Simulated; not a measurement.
# An extra electron or hole in a frame of liquid (K,Li)2CO3 from 1000 K (114 atoms), part 3 of 4

Aim: add and remove one electron in a frame of liquid (K,Li)2CO3 from 1000 K (114 atoms), with atoms held and relaxed, and read trapping energy and localisation.

Kohn-Sham DFT, PBE, PAW (set soft_2), plane waves.

The cell: 19 C, 57 O, 14 K and 24 Li. The starting topology of bonds comes from the classical model. Sampling is at Γ alone, for a cell whose shortest periodic width is 12 Å. The liquid is relaxed first.

So far. Step 6 (An extra electron, atoms relaxed): The relaxation converged after 5 steps, 0.0505 eV below its start, with a largest force component of 0.046 eV/Å. Step 6 (An extra electron, atoms relaxed): An extra electron, atoms relaxed: the energy stands 5.90 eV above that of the reference, with a moment of 0.88 μB.

**7. An extra electron, levels at the relaxed geometry**

A single point at the new geometry gives levels and spin density.

input.yaml

```yaml
crystal:
  lattice:
    - [11.7456, 0.0, 0.0]
    - [0.0, 11.7456, 0.0]
    - [0.0, 0.0, 11.7456]
  atoms:
    - { symbol: C, position: [0.35789, 0.11461, 0.44751] }
    - { symbol: O, position: [0.29761, 0.02772, 0.41821] }
    - { symbol: O, position: [0.38008, 0.13415, 0.55437] }
    - { symbol: O, position: [0.39948, 0.18198, 0.37029] }
    - { symbol: C, position: [0.88596, 0.56975, 0.7271] }
    - { symbol: O, position: [0.83818, 0.55189, 0.82667] }
    [... 102 atom lines left out ...]
    - { symbol: Li, position: [0.04474, 0.40049, 0.58422] }
    - { symbol: Li, position: [0.02864, 0.22213, 0.17241] }
    - { symbol: Li, position: [0.74114, 0.17136, 0.47281] }
    - { symbol: Li, position: [0.15191, 0.97359, 0.42411] }
    - { symbol: Li, position: [0.04164, 0.24746, 0.85843] }
    - { symbol: Li, position: [0.68035, 0.50173, 0.14979] }
total_charge: -1
kpoints:
  mp_grid: { grid: [1, 1, 1] }
hamiltonian:
  xc: pbe
scf:
  occupations: { method: fermi_dirac, width: 0.01 }
  lower_state_search: "off"
output:
  forces: true
  stress: true
  populations: true
  dos:
    method: { smearing: { sigma: 0.15 } }
    de: 0.1
    projected: { site_lists: { C: [C], K: [K], Li: [Li], O: [O] } }
  eigenvalues: true
  write_density: true
  write_potential: true
  volumetric_format: npy
magnetization:
  spin_polarized: true
  initial_magnetization: 1
```

On the command line:

```
$ dft run input.yaml --threads 4 --pin off --max-ram 8192MiB --backend cpu --events-out ev --progress --plain --runs-dir out
```

Numbers of over 12 decimals in the logs are rounded to 6 here.

What it wrote:

```text
[...]
Crystal: 114 atoms, lattice volume = 1620.413 Å³
Basis set: ecut = 420 eV, 31559 PW (Γ), exchange–correlation on 160×160×160 points (8 copies of the dense FFT grid, shifted against one another)
Bands: 423, of which v1, the nominal top of the filled ones, is band 309 counted from 1 (308 counted from 0)
Symmetry: 1 space group operations
[...]
k-points: 1
[...]
Starting moments: Σ|m| = 1 μB on 114 of 114 sites
[...]
SCF iter   1: F=—  HF=-63653.728913 eV  |F-HF|=—  |Δ(HF+E_count)|=         —  Δρ=3.68e-2 (↑3.64e-2 ↓3.68e-2)  dr2=1.14e2  dr2_m=1.72e-2  M=1.000 μB ∫|m|=1.013 μB  β_m=1.00  ethr=3.10e-3  ⟨swp⟩=6.0  Hψ=3732  notcnv=0  defer=186
[...]
SCF iter   2: F=—  HF=-63630.250476 eV  |F-HF|=—  |Δ(HF+E_count)|=         —  Δρ=2.31e-2 (↑2.30e-2 ↓2.31e-2)  dr2=4.69e1  dr2_m=4.54e-4  M=1.000 μB ∫|m|=1.029 μB  β_m=0.30  ethr=3.10e-3  ⟨swp⟩=2.0  Hψ=1414  notcnv=0  defer=216
[...]
SCF iter   8: F=—  HF=-63614.617395 eV  |F-HF|=—  |Δ(HF+E_count)|=   2.67e-2  Δρ=2.78e-4 (↑2.78e-4 ↓2.54e-4)  dr2=4.50e-3  dr2_m=3.33e-4  M=0.957 μB ∫|m|=0.973 μB  β_m=0.30  ethr=5.18e-6  ⟨swp⟩=5.0  Hψ=1075  notcnv=0  defer=220
[...]
SCF iter  10: F=—  HF=-63614.625096 eV  |F-HF|=—  |Δ(HF+E_count)|=   6.28e-3  Δρ=1.62e-4 (↑1.62e-4 ↓1.50e-4)  dr2=6.80e-4  dr2_m=3.02e-4  M=0.688 μB ∫|m|=0.706 μB  β_m=0.77  ethr=5.61e-7  ⟨swp⟩=4.5  Hψ=1150  notcnv=0  defer=220
[...]
SCF iter  17: F=—  HF=-63614.623830 eV  |F-HF|=—  |Δ(HF+E_count)|=   8.93e-7  Δρ=1.16e-6 (↑1.16e-6 ↓9.48e-7)  dr2=1.07e-7  dr2_m=2.14e-9  M=0.882 μB ∫|m|=0.897 μB  β_m=0.95  ethr=9.60e-11  ⟨swp⟩=4.0  Hψ=1393  notcnv=0  defer=220
SCF iter  18: F=-63614.623829 eV  HF=-63614.623830 eV  |F-HF|=4.53e-8  |Δ(HF+E_count)|=   3.37e-8  Δρ=8.63e-7 (↑8.63e-7 ↓7.75e-7)  dr2=6.87e-8  dr2_m=4.73e-10  M=0.883 μB ∫|m|=0.898 μB  ethr=1.62e-11  ⟨swp⟩=21.5  Hψ=7816  notcnv=0
SCF 1 converged in 18 iterations: F = -63614.623829 eV  dr2 = 6.87e-8
[...]
SCF converged after 18 iterations
Magnetization: 0.8832 μB (308.9416 up, 308.0584 down)
Absolute magnetization: 0.8987 μB (∫|ρ↑−ρ↓|, with the PAW one-centre terms)
[...]
Per-site moments (μB) at R_I (Å): [(0.00035472, 0.531679), (0.00085082, 0.531679), (0.00101486, 0.537196), (0.000890496, 0.535842), (0.000231796, 0.532460), [...]
Free energy (F): -63614.623829 eV
[...]
Internal energy: -63614.619380 eV  (E = F + TS)
E sigma→0 (E₀):  -63614.621605 eV
Entropy (-TS):   -0.004450 eV (-0.039 meV/atom)
Fermi energy:    5.812894 eV
[...]
Σ components = -63614.623829   (vs F -63614.623829, Δ=0.00e0)
--- Forces (eV/Å), atoms counted from 1 ---
  atom   1  C      0.01293929     0.01241001    -0.00736254
  atom   2  O      0.00078143     0.00263288    -0.00034937
  atom   3  O     -0.00836840    -0.01286596    -0.00842614
  atom   4  O     -0.00677819    -0.01156977    -0.00270994
[...]
atom 114  Li     0.00229336    -0.01480940     0.01348639
  max |Σ_I F_I| component: 7.72e-5 eV/Å
--- Stress (GPa, compression-positive) ---
       -0.303180      -0.049510      -0.139494
       -0.049509       0.086749       0.001093
       -0.139493       0.001094      -0.591445
  P = ⅓ Tr σ = -0.2693 GPa (-2.693 kbar)
--- Band table (eV) ---
[...]
--- Löwdin populations: 114 sites ---
  site symbol       q [e]    m [muB]
     0      C      3.3263     0.0006
     1      O      6.6630     0.0023
     2      O      6.6803     0.0033
[...]
113     Li      2.2453     0.0033
  spilling = 0.008808 (of n_electrons = 617.000000)
```

Run time: 79 s. Hardware: 4 threads of Arm Neoverse V1, shared host; peak memory 3.6 GiB; 5.2 min of CPU time.

An extra electron, levels at the relaxed geometry: the energy stands 5.90 eV above that of the reference, with a moment of 0.88 μB.

The levels nearest the highest filled one (over half full), pooled over k-points and spins:

```tsv
level less the highest filled one (eV)	occupation
-3.63	1
-3.57	1
-3.56	1
0	0.942
0.0556	0.058
0.663	0
0.740	0
0.989	0
```

Spin density in the bc plane at fractional x = 0.578, with atoms of O and C and K and Li within 0.2 Å of it.

Ten even steps from '0' (-0.66 × 1e-3 e/Å³) to '9' (7.01 × 1e-3 e/Å³), each cell a mean:
```
012101101598112112311122111111111
000001101563122211111111111111111
000011100111233322111111111111111
010000001112344332221111111111110
000001210122344433222111000111110
000001751112334333222111110011110
111000221112333332221111210011111
111100000112333322211110110010000
111110000112222221111111111100000
010000000011222211121011111101210
000000000111121110242011111101420
000011111111111110110011111100110
000001111111111111101111111111110
011001111111111111111111111111111
000001111111111111110011111111111
100001111111111101100133111111111
110000111111027310100132111111111
110000000100025210110011122211111
000000015510001001111111222211111
000110013310111111111111222111111
100111100011111111111111111111111
110111111111111110011112211111111
101101111011111112101222211111111
003201100243111116811222211111111
```
Columns run along b (11.7 Å), rows up along c (11.7 Å). Atoms in or near the plane, at fractional coordinates: O at (0.94, 0.57), C at (0.04, 0.11), O at (0.06, 0.00), O at (0.18, 0.75), O at (0.55, 0.02), K at (0.76, 0.74), K at (0.29, 0.97), K at (0.66, 0.33), Li at (0.03, 0.84).

**8. Neutral at the geometry of the electron**

The neutral cell at the new geometry gives the energy of that geometry without the charge.

input.yaml

```yaml
crystal:
  lattice:
    - [11.7456, 0.0, 0.0]
    - [0.0, 11.7456, 0.0]
    - [0.0, 0.0, 11.7456]
  atoms:
    [... the 114 atom lines of step 7 ...]
kpoints:
  mp_grid: { grid: [1, 1, 1] }
hamiltonian:
  xc: pbe
scf:
  occupations: { method: fermi_dirac, width: 0.025 }
output:
  forces: true
  stress: true
  populations: true
  dos:
    method: { smearing: { sigma: 0.15 } }
    de: 0.1
    projected: { site_lists: { C: [C], K: [K], Li: [Li], O: [O] } }
  eigenvalues: true
```

What it wrote:

```text
[...]
Crystal: 114 atoms, lattice volume = 1620.413 Å³
Basis set: ecut = 420 eV, 31559 PW (Γ), exchange–correlation on 160×160×160 points (8 copies of the dense FFT grid, shifted against one another)
Bands: 422, of which v1, the nominal top of the filled ones, is band 308 counted from 1 (307 counted from 0)
Symmetry: 1 space group operations
[...]
k-points: 1
[...]
SCF iter   1: F=—  HF=-63620.442393 eV  |F-HF|=—  |Δ(HF+E_count)|=         —  Δρ=1.76e-3  dr2=5.88e-2  ethr=1.77e-3  ⟨swp⟩=6.0  Hψ=1810  notcnv=0  defer=54
[...]
SCF iter   8: F=—  HF=-63620.458932 eV  |F-HF|=—  |Δ(HF+E_count)|=   3.04e-7  Δρ=5.46e-6  dr2=4.43e-7  ethr=2.57e-10  ⟨swp⟩=2.0  Hψ=581  notcnv=0  defer=109
SCF iter   9: F=-63620.458932 eV  HF=-63620.458932 eV  |F-HF|=7.11e-9  |Δ(HF+E_count)|=   2.78e-8  Δρ=1.87e-6  dr2=5.28e-8  ethr=1.62e-11  ⟨swp⟩=14.0  Hψ=2688  notcnv=0
SCF 1 converged in 9 iterations: F = -63620.458932 eV  dr2 = 5.28e-8
[...]
SCF converged after 9 iterations
Free energy (F): -63620.458932 eV
[...]
Internal energy: -63620.458932 eV  (E = F + TS)
E sigma→0 (E₀):  -63620.458932 eV
Fermi energy:    4.001322 eV
[...]
Σ components = -63620.458932   (vs F -63620.458932, Δ=0.00e0)
--- Forces (eV/Å), atoms counted from 1 ---
  atom   1  C     -0.08841211    -0.05923023    -0.08641632
  atom   2  O      0.09565315     0.06588802     0.03522854
  atom   3  O     -0.02056218     0.06946970     0.08382006
  atom   4  O     -0.01915338     0.06492123    -0.00828104
[...]
atom 114  Li     0.07780797    -0.00722469     0.06364979
  max |Σ_I F_I| component: 3.97e-5 eV/Å
--- Stress (GPa, compression-positive) ---
       -0.120980      -0.043279      -0.154868
       -0.043278       0.260539      -0.009951
       -0.154866      -0.009950      -0.372716
  P = ⅓ Tr σ = -0.0777 GPa (-0.777 kbar)
--- Band table (eV) ---
[...]
--- Löwdin populations: 114 sites ---
  site symbol       q [e]
     0      C      3.3243
     1      O      6.6569
     2      O      6.6804
[...]
113     Li      2.2415
  spilling = 0.008691 (of n_electrons = 616.000000)
```

Run time: 28 s. Hardware: 4 threads; peak memory 2.1 GiB; 1.8 min of CPU time.

Neutral at the geometry of the electron: the energy stands 0.0644 eV above that of the reference.

**9. An extra hole, atoms held**

The electron count changes by one with the atoms held: a vertical process, on a uniform background, with spin and a narrow Fermi–Dirac smearing. Its energy against the neutral cell hangs on the program's zero of potential.

input.yaml, as its differences from that of step 8:

```diff
@@ -6,3 +6,4 @@
   atoms:
-    [... the 114 atom lines of step 7 ...]
+    [... the 114 atom lines of step 4 ...]
+total_charge: 1
 kpoints:
@@ -12,3 +13,4 @@
 scf:
-  occupations: { method: fermi_dirac, width: 0.025 }
+  occupations: { method: fermi_dirac, width: 0.01 }
+  lower_state_search: "off"
 output:
@@ -22 +24,7 @@
   eigenvalues: true
+  write_density: true
+  write_potential: true
+  volumetric_format: npy
+magnetization:
+  spin_polarized: true
+  initial_magnetization: 1
```

What it wrote:

```text
[...]
Crystal: 114 atoms, lattice volume = 1620.413 Å³
Basis set: ecut = 420 eV, 31559 PW (Γ), exchange–correlation on 160×160×160 points (8 copies of the dense FFT grid, shifted against one another)
Bands: 422, of which v1, the nominal top of the filled ones, is band 308 counted from 1 (307 counted from 0)
Symmetry: 1 space group operations
[...]
k-points: 1
[...]
Starting moments: Σ|m| = 1 μB on 114 of 114 sites
[...]
SCF iter   1: F=—  HF=-63664.146962 eV  |F-HF|=—  |Δ(HF+E_count)|=         —  Δρ=3.85e-2 (↑3.81e-2 ↓3.85e-2)  dr2=1.21e2  dr2_m=2.85e-1  M=1.000 μB ∫|m|=1.048 μB  β_m=1.00  ethr=3.10e-3  ⟨swp⟩=6.0  Hψ=3722  notcnv=0  defer=192
[...]
SCF iter   2: F=—  HF=-63638.119392 eV  |F-HF|=—  |Δ(HF+E_count)|=         —  Δρ=2.53e-2 (↑2.33e-2 ↓2.53e-2)  dr2=5.05e1  dr2_m=4.12e-1  M=1.000 μB ∫|m|=1.134 μB  β_m=0.30  ethr=3.10e-3  ⟨swp⟩=2.0  Hψ=1524  notcnv=0  defer=218
[...]
SCF iter  12: F=—  HF=-63622.542351 eV  |F-HF|=—  |Δ(HF+E_count)|=   9.57e-3  Δρ=5.05e-3 (↑3.68e-3 ↓5.05e-3)  dr2=2.10e0  dr2_m=1.06e-2  M=0.164 μB ∫|m|=0.218 μB  β_m=0.30  ethr=1.65e-4  ⟨swp⟩=3.0  Hψ=976  notcnv=0  defer=218
[...]
SCF iter  14: F=—  HF=-63622.604286 eV  |F-HF|=—  |Δ(HF+E_count)|=   8.31e-2  Δρ=4.18e-3 (↑3.26e-3 ↓4.18e-3)  dr2=1.44e0  dr2_m=4.60e-3  M=0.214 μB ∫|m|=0.258 μB  β_m=0.21  ethr=1.65e-4  ⟨swp⟩=5.0  Hψ=2154  notcnv=0  defer=218
[...]
SCF iter  46: F=-63622.522338 eV  HF=-63622.522338 eV  |F-HF|=3.59e-8  |Δ(HF+E_count)|=  1.53e-10  Δρ=1.09e-6 (↑2.15e-7 ↓1.09e-6)  dr2=4.13e-8  dr2_m=4.29e-9  M=0.996 μB ∫|m|=1.107 μB  β_m=0.16  ethr=7.48e-12  ⟨swp⟩=5.0  Hψ=3614  notcnv=0
SCF iter  47: F=-63622.522338 eV  HF=-63622.522338 eV  |F-HF|=3.71e-9  |Δ(HF+E_count)|=  6.40e-10  Δρ=4.10e-7 (↑1.96e-7 ↓4.10e-7)  dr2=5.11e-9  dr2_m=5.75e-10  M=0.996 μB ∫|m|=1.107 μB  ethr=6.71e-12  ⟨swp⟩=5.0  Hψ=3512  notcnv=0
SCF 1 converged in 47 iterations: F = -63622.522338 eV  dr2 = 5.11e-9
[...]
SCF converged after 47 iterations
Magnetization: 0.9960 μB (307.9980 up, 307.0020 down)
Absolute magnetization: 1.1074 μB (∫|ρ↑−ρ↓|, with the PAW one-centre terms)
[...]
Per-site moments (μB) at R_I (Å): [(-0.00128079, 0.531337), (0.021788, 0.531337), (0.020665, 0.537533), (0.019018, 0.535745), (-0.000144157, 0.532512), [...]
Free energy (F): -63622.522338 eV
[...]
Internal energy: -63622.504219 eV  (E = F + TS)
E sigma→0 (E₀):  -63622.513278 eV
Entropy (-TS):   -0.018119 eV (-0.159 meV/atom)
Fermi energy:    1.910005 eV
[...]
Σ components = -63622.522338   (vs F -63622.522338, Δ=0.00e0)
--- Forces (eV/Å), atoms counted from 1 ---
  atom   1  C     -0.02622483    -0.01431570    -0.00547569
  atom   2  O      0.13736027     0.15205689     0.06268507
  atom   3  O     -0.02852668    -0.01857661    -0.16040661
  atom   4  O     -0.06496682    -0.11660699     0.13763380
[...]
atom 114  Li     0.08258688    -0.00567691    -0.01432324
  max |Σ_I F_I| component: 4.93e-5 eV/Å
--- Stress (GPa, compression-positive) ---
        0.030410      -0.079261      -0.187971
       -0.079261       0.502901      -0.015805
       -0.187969      -0.015804      -0.151943
  P = ⅓ Tr σ = 0.1271 GPa (1.271 kbar)
--- Band table (eV) ---
[...]
--- Löwdin populations: 114 sites ---
  site symbol       q [e]    m [muB]
     0      C      3.3166    -0.0043
     1      O      6.6305     0.0382
     2      O      6.6565     0.0362
[...]
113     Li      2.2392    -0.0003
  spilling = 0.008589 (of n_electrons = 615.000000)
```

It took 2.5 min on 4 threads; peak memory 3.6 GiB.

An extra hole, atoms held: the energy stands 2.00 eV below that of the reference, with a moment of 1.00 μB.

The levels nearest the highest filled one (over half full), pooled over k-points and spins:

```tsv
level less the highest filled one (eV)	occupation
-0.0385	0.988
-0.0288	0.97
-0.0227	0.946
0	0.644
0.0075	0.46
4.09	0
4.09	0
4.81	0
```

Spin density in the bc plane at fractional x = 0.577, with atoms of O and C and K and Li within 0.2 Å of it.

Ten even steps from '0' (-0.11 × 1e-2 e/Å³) to '9' (3.42 × 1e-2 e/Å³), each cell a mean:
```
012100000000000003510000000000000
000000000000000000000000000000000
000000000000000000000000000000000
000000000000000000000000000000000
000002420000000000000000000000000
000002730000000000000000000000000
000013300000000000000000000000000
000000000000000000000000000000000
000000000000000000011000000000000
100000011000000000177200000002423
100000000000000000256200000003634
000000000000000001561000000000000
011100000000000000110000000000000
011100000000000000000000000000000
000000000000000000000000000000000
000000000000000000000000000000000
000000000000023000000000000000000
000000000100159200000000000000000
000000004710011100000000000000000
000000002310000000000000000000000
000000000000000000000000000000000
000000000000000001100000000000000
000000000000000015610000000000000
038200000000000003610000000000000
```
Columns run along b (11.7 Å), rows up along c (11.7 Å). Atoms in or near the plane, at fractional coordinates: O at (0.94, 0.57), C at (0.04, 0.11), O at (0.06, 0.00), O at (0.18, 0.75), O at (0.54, 0.02), K at (0.76, 0.74), K at (0.29, 0.97), K at (0.66, 0.33), Li at (0.04, 0.84).

[end of part 3 of 4]

[Logs are printed without paths, hosts, clocks, repeated set-up lines and the standing remarks that a program may print on its own settings, such as how far it seeks lower states.]

[Hosts, paths, dates, database ids (printed as entryN), source tags and the programs' standing remarks are cut or masked in the printed files.]
